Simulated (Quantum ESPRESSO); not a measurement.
# V2O3 (Karelianite): parallel and opposed starts, part 2 of 3

Wanted: the moments of V2O3 (Karelianite) and the energy of each order that was tried.

Quantum ESPRESSO 7.5; PBE with U = 3.2 eV on V d (ortho-atomic projectors); plane waves with GBRV 1.5 PBE potentials, no spin-orbit coupling.

So far, absolute magnetization (μB): step 2 (start 1: ferro ++++) 8.46.

## 3. Run 2, typed as antiferro +−+−

pw.in

```
&CONTROL
  calculation = 'scf'
  prefix = 'pwscf'
  outdir = './tmp'
  pseudo_dir = './pseudo'
  disk_io = 'nowf'
/
&SYSTEM
  ibrav = 0
  celldm(1) = 8
  nat = 10
  ntyp = 3
  ecutwfc = 40
  ecutrho = 280
  nbnd = 58
  occupations = 'smearing'
  smearing = 'fd'
  degauss = 0.00367493
  nspin = 2
  starting_magnetization(1) = 0.1538
  starting_magnetization(2) = -0.1538
  starting_magnetization(3) = 0
/
&ELECTRONS
  conv_thr = 2d-08
  electron_maxstep = 150
  mixing_beta = 0.3
/
ATOMIC_SPECIES
V1     50.9415 v_pbe_v1.4.uspp.F.UPF
V2     50.9415 v_pbe_v1.4.uspp.F.UPF
O      15.9990 o_pbe_v1.2.uspp.F.UPF
CELL_PARAMETERS alat
   0.5848702355717    0.3376749879451    1.1024977165342
  -0.5848702355717    0.3376749879451    1.1024977165342
   0.0000000000000   -0.6753499758902    1.1024977165342
ATOMIC_POSITIONS crystal
V1      0.3463000000    0.3463000000    0.3463000000
V2      0.1537000000    0.1537000000    0.1537000000
V1      0.6537000000    0.6537000000    0.6537000000
V2      0.8463000000    0.8463000000    0.8463000000
O       0.5650000000    0.9350000000    0.2500000000
O       0.2500000000    0.5650000000    0.9350000000
O       0.9350000000    0.2500000000    0.5650000000
O       0.4350000000    0.0650000000    0.7500000000
O       0.7500000000    0.4350000000    0.0650000000
O       0.0650000000    0.7500000000    0.4350000000
K_POINTS automatic
6 6 6 0 0 0
HUBBARD {ortho-atomic}
U V1-3d 3.2000
U V2-3d 3.2000
```

Run with:

```console
OMP_NUM_THREADS=1 mpirun -n 4 pw.x -nk 4 -in pw.in > pw.out
```

The log of the run:

```text
[banner, memory and clock lines left out]
Program PWSCF v.7.5 starts

     Message from routine setup:
     using ibrav=0 with symmetry is DISCOURAGED, use correct ibrav instead

     bravais-lattice index     =            0
     lattice parameter (alat)  =       8.0000  a.u.
     unit-cell volume          =     668.8940 (a.u.)^3
     number of atoms/cell      =           10
     number of atomic types    =            3
     number of electrons       =        88.00
     number of Kohn-Sham states=           58
     kinetic-energy cutoff     =      40.0000  Ry
     charge density cutoff     =     280.0000  Ry
     scf convergence threshold =      2.0E-08
     mixing beta               =       0.3000
     number of iterations used =            8  plain     mixing
     Exchange-correlation= SLA  PW   PBE  PBE
                           (   1   4   3   4   0   0   0)
     Hubbard projectors: ortho-atomic
     Hubbard parameters of DFT+U (Dudarev formulation) in eV:
     U(V1-3d) =  3.2000
     U(V2-3d) =  3.2000

     Internal variables: lda_plus_u =T, lda_plus_u_kind = 0

     Internal variables: orbital_resolved =F, hub_pot_fix =F, apply_U = F

     celldm(1)=   8.000000  celldm(2)=   0.000000  celldm(3)=   0.000000
     celldm(4)=   0.000000  celldm(5)=   0.000000  celldm(6)=   0.000000

     crystal axes: (cart. coord. in units of alat)
               a(1) = (   0.584870   0.337675   1.102498 )
               a(2) = (  -0.584870   0.337675   1.102498 )
               a(3) = (   0.000000  -0.675350   1.102498 )

     reciprocal axes: (cart. coord. in units 2 pi/alat)
               b(1) = (  0.854890  0.493571  0.302344 )
               b(2) = ( -0.854890  0.493571  0.302344 )
               b(3) = (  0.000000 -0.987143  0.302344 )

     PseudoPot. # 1 for V  read from file:
     v_pbe_v1.4.uspp.F.UPF
     Pseudo is Ultrasoft + core correction, Zval = 13.0

     PseudoPot. # 2 for V  read from file:
     v_pbe_v1.4.uspp.F.UPF
     Pseudo is Ultrasoft + core correction, Zval = 13.0

     PseudoPot. # 3 for O  read from file:
     o_pbe_v1.2.uspp.F.UPF
     Pseudo is Ultrasoft + core correction, Zval =  6.0

     atomic species   valence    mass     pseudopotential
     V1               13.00    50.94150     V ( 1.00)
     V2               13.00    50.94150     V ( 1.00)
     O                 6.00    15.99900     O ( 1.00)

     Starting magnetic structure
     atomic species   magnetization
     V1              0.154
     V2             -0.154
     O               0.000

      6 Sym. Ops., with inversion, found

   Cartesian axes

     site n.     atom                  positions (alat units)
         1        V1     tau(   1) = (   0.0000000  -0.0000000   1.1453849  )
         2        V2     tau(   2) = (  -0.0000000  -0.0000000   0.5083617  )
         3        V1     tau(   3) = (  -0.0000000  -0.0000000   2.1621083  )
         4        V2     tau(   4) = (   0.0000000   0.0000000   2.7991315  )
         5        O      tau(   5) = (  -0.2164020   0.3376750   1.9293710  )
         6        O      tau(   6) = (  -0.1842341  -0.3562471   1.9293710  )
         7        O      tau(   7) = (   0.4006361   0.0185721   1.9293710  )
         8        O      tau(   8) = (   0.2164020  -0.3376750   1.3781221  )
         9        O      tau(   9) = (   0.1842341   0.3562471   1.3781221  )
        10        O      tau(  10) = (  -0.4006361  -0.0185721   1.3781221  )

     number of k points=    40  Fermi-Dirac smearing, width (Ry)=  0.0037
                       cart. coord. in units 2pi/alat
        k(    1) = (   0.0000000   0.0000000   0.0000000), wk =   0.0046296
        k(    2) = (   0.0000000  -0.1645238   0.0503906), wk =   0.0277778
        k(    3) = (   0.0000000  -0.3290475   0.1007813), wk =   0.0277778
        k(    4) = (   0.0000000   0.4935713  -0.1511719), wk =   0.0138889
        k(    5) = (  -0.1424817  -0.0822619   0.1007813), wk =   0.0277778
        [... 35 further k-points ...]

     Dense  grid:    52895 G-vectors     FFT dimensions: (  60,  60,  60)

     Smooth grid:    22817 G-vectors     FFT dimensions: (  45,  45,  45)

     Check: negative core charge=   -0.000004
     Generating pointlists ...
     new r_m :   0.1913 (alat units)  1.5302 (a.u.) for type    1
     new r_m :   0.1913 (alat units)  1.5302 (a.u.) for type    2
     new r_m :   0.1913 (alat units)  1.5302 (a.u.) for type    3

     Initial potential from superposition of free atoms

     starting charge      87.9951, renormalised to      88.0000

     negative rho (up, down):  1.419E-03 1.419E-03

     STARTING HUBBARD OCCUPATIONS:

     =================== HUBBARD OCCUPATIONS ===================
     ------------------------ ATOM    1 ------------------------
     Tr[ns(  1)] (up, down, total) =   3.00000  0.00000  3.00000
     Atomic magnetic moment for atom   1 =   3.00000
     [... lines left out ...]
     ------------------------ ATOM    2 ------------------------
     Tr[ns(  2)] (up, down, total) =   0.00000  3.00000  3.00000
     Atomic magnetic moment for atom   2 =  -3.00000
     [... lines left out ...]
     ------------------------ ATOM    3 ------------------------
     Tr[ns(  3)] (up, down, total) =   3.00000  0.00000  3.00000
     Atomic magnetic moment for atom   3 =   3.00000
     [... lines left out ...]
     ------------------------ ATOM    4 ------------------------
     Tr[ns(  4)] (up, down, total) =   0.00000  3.00000  3.00000
     Atomic magnetic moment for atom   4 =  -3.00000
     [... lines left out ...]
     Number of occupied Hubbard levels =   12.0000

     Atomic wfc used for Hubbard projectors are orthogonalized

     Starting wfcs are   64 randomized atomic wfcs

     Self-consistent Calculation

     iteration #  1     ecut=    40.00 Ry     beta= 0.30
     Davidson diagonalization with overlap
     ethr =  1.00E-02,  avg # of iterations =  2.0

     =================== HUBBARD OCCUPATIONS ===================
     ------------------------ ATOM    1 ------------------------
     Tr[ns(  1)] (up, down, total) =   2.38673  0.44374  2.83047
     Atomic magnetic moment for atom   1 =   1.94299
     [... lines left out ...]
     ------------------------ ATOM    2 ------------------------
     Tr[ns(  2)] (up, down, total) =   0.44372  2.38657  2.83029
     Atomic magnetic moment for atom   2 =  -1.94285
     [... lines left out ...]
     ------------------------ ATOM    3 ------------------------
     Tr[ns(  3)] (up, down, total) =   2.38673  0.44374  2.83047
     Atomic magnetic moment for atom   3 =   1.94299
     [... lines left out ...]
     ------------------------ ATOM    4 ------------------------
     Tr[ns(  4)] (up, down, total) =   0.44372  2.38657  2.83029
     Atomic magnetic moment for atom   4 =  -1.94285
     [... lines left out ...]
     Number of occupied Hubbard levels =   11.3215

     negative rho (up, down):  2.092E-03 2.092E-03

     total energy              =    -773.41494825 Ry
     estimated scf accuracy    <       3.06054869 Ry

     total magnetization       =     0.00 Bohr mag/cell
     absolute magnetization    =     7.84 Bohr mag/cell

     iteration #  2     ecut=    40.00 Ry     beta= 0.30
     Davidson diagonalization with overlap
     ethr =  3.48E-03,  avg # of iterations =  2.0

     negative rho (up, down):  2.309E-03 2.309E-03

     total energy              =    -774.03496856 Ry
     estimated scf accuracy    <       0.16916247 Ry

     total magnetization       =    -0.00 Bohr mag/cell
     absolute magnetization    =     8.30 Bohr mag/cell

     [... further iterations left out ...]

     iteration # 14     ecut=    40.00 Ry     beta= 0.30
     Davidson diagonalization with overlap
     ethr =  4.06E-09,  avg # of iterations =  2.0

     negative rho (up, down):  3.920E-03 3.920E-03

     total energy              =    -774.20265201 Ry
     estimated scf accuracy    <       0.00000008 Ry

     total magnetization       =    -0.00 Bohr mag/cell
     absolute magnetization    =     7.80 Bohr mag/cell

     iteration # 15     ecut=    40.00 Ry     beta= 0.30
     Davidson diagonalization with overlap
     ethr =  8.98E-11,  avg # of iterations =  4.1

     negative rho (up, down):  3.920E-03 3.920E-03

     Magnetic moment per site  (integrated on atomic sphere of radius R)
     atom   1 (R=0.191)  charge=  9.7334  magn=  1.4546
     atom   2 (R=0.191)  charge=  9.7334  magn= -1.4546
     atom   3 (R=0.191)  charge=  9.7334  magn=  1.4546
     atom   4 (R=0.191)  charge=  9.7334  magn= -1.4546
     atom   5 (R=0.191)  charge=  5.4982  magn=  0.0000
     atom   6 (R=0.191)  charge=  5.4982  magn=  0.0000
     atom   7 (R=0.191)  charge=  5.4982  magn=  0.0000
     atom   8 (R=0.191)  charge=  5.4982  magn=  0.0000
     atom   9 (R=0.191)  charge=  5.4982  magn=  0.0000
     atom  10 (R=0.191)  charge=  5.4982  magn=  0.0000

     End of self-consistent calculation

     =================== HUBBARD OCCUPATIONS ===================
     ------------------------ ATOM    1 ------------------------
     Tr[ns(  1)] (up, down, total) =   2.60987  0.71897  3.32884
     Atomic magnetic moment for atom   1 =   1.89090
     [... lines left out ...]
     ------------------------ ATOM    2 ------------------------
     Tr[ns(  2)] (up, down, total) =   0.71898  2.60988  3.32886
     Atomic magnetic moment for atom   2 =  -1.89090
     [... lines left out ...]
     ------------------------ ATOM    3 ------------------------
     Tr[ns(  3)] (up, down, total) =   2.60987  0.71897  3.32884
     Atomic magnetic moment for atom   3 =   1.89090
     [... lines left out ...]
     ------------------------ ATOM    4 ------------------------
     Tr[ns(  4)] (up, down, total) =   0.71898  2.60988  3.32886
     Atomic magnetic moment for atom   4 =  -1.89090
     [... lines left out ...]
     Number of occupied Hubbard levels =   13.3154

     [... lines left out ...]
     the Fermi energy is    12.7039 ev

!    total energy              =    -774.20265211 Ry
     estimated scf accuracy    <       0.00000001 Ry
     smearing contrib. (-TS)   =      -0.00000013 Ry
     internal energy E=F+TS    =    -774.20265199 Ry

     The total energy is F=E-TS. E is the sum of the following terms:
     one-electron contribution =    -273.98342083 Ry
     hartree contribution      =     184.35427037 Ry
     xc contribution           =    -123.12982241 Ry
     ewald contribution        =    -561.98757545 Ry
     Hubbard energy            =       0.54389633 Ry

     total magnetization       =    -0.00 Bohr mag/cell
     absolute magnetization    =     7.80 Bohr mag/cell

     convergence has been achieved in  15 iterations
```

Run time: 2.5 min. Hardware: 4 MPI ranks of Arm Neoverse V1, shared host; peak memory 0.86 GiB; 9.9 min of CPU time.

Spin moment in the atom's sphere by atom:

```
atom  spin moment in the atom's sphere (μB)
  V1                                   1.45
  V2                                  -1.45
  V3                                   1.45
  V4                                  -1.45
  O5                                   0.00
  O6                                   0.00
  O7                                   0.00
  O8                                   0.00
  O9                                   0.00
 O10                                   0.00
```

Read from the output:

```yaml
smearing_term_ts: 1.76e-6 eV
magnetization: 0 μB
absolute_magnetization: 7.805 μB
final_state: antiferromagnetic
```

## 4. Run 3 (antiferro +−−+)

Edit pw.in of step 3 so:

```diff
@@ -39,4 +39,4 @@
 V2      0.1537000000    0.1537000000    0.1537000000
-V1      0.6537000000    0.6537000000    0.6537000000
-V2      0.8463000000    0.8463000000    0.8463000000
+V2      0.6537000000    0.6537000000    0.6537000000
+V1      0.8463000000    0.8463000000    0.8463000000
 O       0.5650000000    0.9350000000    0.2500000000
```

The log of the run:

```text
     [... lines left out ...]
Program PWSCF v.7.5 starts
     [... lines left out ...]
     number of atoms/cell      =           10
     [... lines left out ...]
     number of electrons       =        88.00
     number of Kohn-Sham states=           58
     kinetic-energy cutoff     =      40.0000  Ry
     charge density cutoff     =     280.0000  Ry
     scf convergence threshold =      2.0E-08
     [... lines left out ...]
      6 Sym. Ops. (no inversion) found ( 3 have fractional translation)
     [... lines left out ...]
     number of k points=    32  Fermi-Dirac smearing, width (Ry)=  0.0037
     [... lines left out ...]
     iteration # 14     ecut=    40.00 Ry     beta= 0.30
     [... lines left out ...]
     Magnetic moment per site  (integrated on atomic sphere of radius R)
     atom   1 (R=0.191)  charge=  9.7322  magn=  1.4681
     atom   2 (R=0.191)  charge=  9.7322  magn= -1.4681
     atom   3 (R=0.191)  charge=  9.7322  magn= -1.4681
     atom   4 (R=0.191)  charge=  9.7322  magn=  1.4681
     atom   5 (R=0.191)  charge=  5.4979  magn=  0.0000
     atom   6 (R=0.191)  charge=  5.4979  magn=  0.0000
     atom   7 (R=0.191)  charge=  5.4979  magn=  0.0000
     atom   8 (R=0.191)  charge=  5.4979  magn=  0.0000
     atom   9 (R=0.191)  charge=  5.4979  magn=  0.0000
     atom  10 (R=0.191)  charge=  5.4979  magn=  0.0000
     [... lines left out ...]
     Tr[ns(  1)] (up, down, total) =   2.61449  0.71349  3.32799
     [... lines left out ...]
     Tr[ns(  2)] (up, down, total) =   0.71349  2.61450  3.32799
     [... lines left out ...]
     Tr[ns(  3)] (up, down, total) =   0.71349  2.61450  3.32799
     [... lines left out ...]
     Tr[ns(  4)] (up, down, total) =   2.61449  0.71349  3.32799
     [... lines left out ...]
     the Fermi energy is    12.7170 ev
!    total energy              =    -774.21264573 Ry
     estimated scf accuracy    <       0.00000002 Ry
     smearing contrib. (-TS)   =      -0.00000019 Ry
     [... lines left out ...]
     total magnetization       =    -0.00 Bohr mag/cell
     absolute magnetization    =     7.84 Bohr mag/cell
     convergence has been achieved in  14 iterations
```

It took 1.9 min on 4 MPI ranks; peak memory 0.7 GiB; 7.8 min of CPU time.

Spin moment in the atom's sphere by atom:

```
atom  spin moment in the atom's sphere (μB)
  V1                                   1.47
  V2                                  -1.47
  V3                                  -1.47
  V4                                   1.47
  O5                                   0.00
  O6                                   0.00
  O7                                   0.00
  O8                                   0.00
  O9                                   0.00
 O10                                   0.00
```

Read from the output:

| Item | Value |
| --- | --- |
| smearing term TS | 2.52e-6 eV |
| magnetization | 0 μB |
| absolute magnetization | 7.837 μB |
| final state | antiferromagnetic |

## 5. Start 4: antiferro ++−−

Edit pw.in of step 4 so:

```diff
@@ -38,5 +38,5 @@
 V1      0.3463000000    0.3463000000    0.3463000000
-V2      0.1537000000    0.1537000000    0.1537000000
+V1      0.1537000000    0.1537000000    0.1537000000
 V2      0.6537000000    0.6537000000    0.6537000000
-V1      0.8463000000    0.8463000000    0.8463000000
+V2      0.8463000000    0.8463000000    0.8463000000
 O       0.5650000000    0.9350000000    0.2500000000
```

The log of the run:

```text
     [... lines left out ...]
Program PWSCF v.7.5 starts
     [... lines left out ...]
     number of atoms/cell      =           10
     [... lines left out ...]
     number of electrons       =        88.00
     number of Kohn-Sham states=           58
     kinetic-energy cutoff     =      40.0000  Ry
     charge density cutoff     =     280.0000  Ry
     scf convergence threshold =      2.0E-08
     [... lines left out ...]
      6 Sym. Ops. (no inversion) found ( 3 have fractional translation)
     [... lines left out ...]
     number of k points=    32  Fermi-Dirac smearing, width (Ry)=  0.0037
     [... lines left out ...]
     iteration # 15     ecut=    40.00 Ry     beta= 0.30
     [... lines left out ...]
     Magnetic moment per site  (integrated on atomic sphere of radius R)
     atom   1 (R=0.191)  charge=  9.7333  magn=  1.4709
     atom   2 (R=0.191)  charge=  9.7333  magn=  1.4709
     atom   3 (R=0.191)  charge=  9.7333  magn= -1.4708
     atom   4 (R=0.191)  charge=  9.7333  magn= -1.4708
     atom   5 (R=0.191)  charge=  5.4979  magn= -0.0018
     atom   6 (R=0.191)  charge=  5.4979  magn= -0.0018
     atom   7 (R=0.191)  charge=  5.4979  magn= -0.0018
     atom   8 (R=0.191)  charge=  5.4979  magn=  0.0018
     atom   9 (R=0.191)  charge=  5.4979  magn=  0.0018
     atom  10 (R=0.191)  charge=  5.4979  magn=  0.0018
     [... lines left out ...]
     Tr[ns(  1)] (up, down, total) =   2.61481  0.71245  3.32726
     [... lines left out ...]
     Tr[ns(  2)] (up, down, total) =   2.61481  0.71245  3.32726
     [... lines left out ...]
     Tr[ns(  3)] (up, down, total) =   0.71245  2.61480  3.32726
     [... lines left out ...]
     Tr[ns(  4)] (up, down, total) =   0.71245  2.61480  3.32726
     [... lines left out ...]
     the Fermi energy is    12.6776 ev
!    total energy              =    -774.21054213 Ry
     estimated scf accuracy    <          3.8E-09 Ry
     smearing contrib. (-TS)   =      -0.00000041 Ry
     [... lines left out ...]
     total magnetization       =     0.00 Bohr mag/cell
     absolute magnetization    =     7.84 Bohr mag/cell
     convergence has been achieved in  15 iterations
```

Run time: 2.1 min. Hardware: 4 MPI ranks; peak memory 0.8 GiB.

This step gave:

```
smearing term TS       : 5.53e-6 eV
magnetization          : 0 μB
absolute magnetization : 7.839 μB
final state            : antiferromagnetic
largest moment         : 1.471 μB
```

[end of part 2 of 3]

[Logs and program files are shortened in this print: banners, set-up blocks, solver, clock and traceback lines can be left out without a mark of their own.]

[Logs are printed without paths, hosts, clocks, repeated set-up lines and the standing remarks that a program may print on its own settings, such as how far it seeks lower states.]

[Hosts, paths, dates, database ids (printed as entryN), source tags and the programs' standing remarks are cut or masked in the printed files.]

[Where a cell is said to come from a database of computed structures, the database is the Materials Project.]
